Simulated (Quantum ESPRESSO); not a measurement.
Entries from a set of simulations; values are calculated unless marked as measured.

**TaPb (Pm-3m): phonons by linear response**

Symmetry: Pm-3m, No. 221, cubic system. The conventional cell has a = 3.415 Å, b = 3.415 Å, c = 3.415 Å, α = 90.00°, β = 90.00°, γ = 90.00°. Nearest to Pb lie 8 Ta at 2.96 Å. Nearest to Ta lie 8 Pb at 2.96 Å. Farther neighbours are not listed.

```
CELL_PARAMETERS angstrom
3.41452 0.00000 0.00000
0.00000 3.41452 0.00000
0.00000 0.00000 3.41452
ATOMIC_POSITIONS crystal
Pb 0.00000 0.00000 0.00000
Ta 0.50000 0.50000 0.50000
```

```
method                                                             : DFT LDA, scalar-relativistic, plane waves, PseudoDojo norm-conserving pseudopotentials
program                                                            : Quantum ESPRESSO 7.5
settings of one run                                                : cutoff 58 Ry, 8×8×8 k-mesh, Marzari-Vanderbilt occupations, smearing width 0.02 Ry, response threshold 1.00e-18, 2×2×2 q-mesh
notes                                                              : The structure was built from a prototype and need not be the compound’s stable phase. The most unstable solved mode lies at q = (0, -0.5, -0.5), on the zone boundary, so the distortion that it points to doubles the cell. These are harmonic frequencies at zero temperature: anharmonic shifts and linewidths and thermal expansion are left out. Spin-orbit coupling is left out, which can matter for the heavy elements here. In a metal the frequencies hang on the k mesh and the smearing, most of all near Kohn anomalies. The runs are without spin polarisation, although the cell has an odd electron count or an open d or f shell, so a magnetic state was not tested. The q mesh stands for a supercell only 6.8 Å across, so branches between the solved wavevectors are rough.
space group after relaxation                                       : Pm-3m
volume per atom                                                    : 19.9 Å³
highest optical zone-centre mode (no LO-TO term)                   : 146.6 cm⁻¹
q mesh                                                             : 2×2×2
lowest mode on the q mesh (acoustic ones at the zone centre apart) : -39.0 cm⁻¹
imaginary modes on the q mesh                                      : yes
```

TaPb (Pm-3m) is unstable: a mode solved on the 2×2×2 mesh is imaginary, 39i cm⁻¹; its spectrum reaches 147 cm⁻¹. At the LDA level the optical modes of TaPb (Pm-3m) at the zone centre lie at 147 cm⁻¹.

Wall times in the study that this comes from, which may hold more runs than are used here (LDA, TaPb, 2 atoms), on shared hosts:

| program | run | k-mesh | cutoff | q-mesh | hardware | runs | wall time |
| --- | --- | --- | --- | --- | --- | --- | --- |
| Quantum ESPRESSO's pw.x | SCF | 6×6×6 | 58 Ry | – | 4 MPI ranks of Arm Neoverse V1 | 1 | 3.8 s |
| Quantum ESPRESSO's pw.x | cell relaxation | 8×8×8 | 70 Ry | – | 4 MPI ranks of Arm Neoverse V1 | 1 | 53 s |
| Quantum ESPRESSO's pw.x | SCF | 8×8×8 | 58 Ry | – | 4 MPI ranks of Arm Neoverse V1 | 1 | 5 s |
| Quantum ESPRESSO's ph.x | phonons by linear response | 8×8×8 | 58 Ry | 2×2×2 | 4 MPI ranks of Arm Neoverse V1 | 1 | 6 min |
| Quantum ESPRESSO's q2r.x | real-space force constants | 8×8×8 | 58 Ry | 2×2×2 | 1 thread of Arm Neoverse V1 | 1 | 0.45 s |
| Quantum ESPRESSO's matdyn.x | phonon dispersion | 8×8×8 | 58 Ry | 2×2×2 | 1 thread of Arm Neoverse V1 | 2 | 0.46 s each |
| Quantum ESPRESSO's matdyn.x | phonon density of states | 8×8×8 | 58 Ry | 2×2×2 | 1 thread of Arm Neoverse V1 | 1 | 4.1 s |
| Quantum ESPRESSO's dynmat.x | zone-centre modes, IR and Raman | 8×8×8 | 58 Ry | – | 1 thread of Arm Neoverse V1 | 2 | 0.45 s each |
| Quantum ESPRESSO's dynmat.x | zone-centre modes, IR and Raman (altered settings) | 8×8×8 | 58 Ry | – | 1 thread of Arm Neoverse V1 | 1 | 0.45 s |

Each time is that of one step. Some steps read the files of earlier runs, which need not all be listed here.

[Host names and launcher messages were left out of these logs when they were recorded.]

[Logs are printed without paths, hosts, clocks, repeated set-up lines and the standing remarks that a program may print on its own settings, such as how far it seeks lower states.]

[Hosts, paths, dates, database ids (printed as entryN), source tags and the programs' standing remarks are cut or masked in the printed files.]
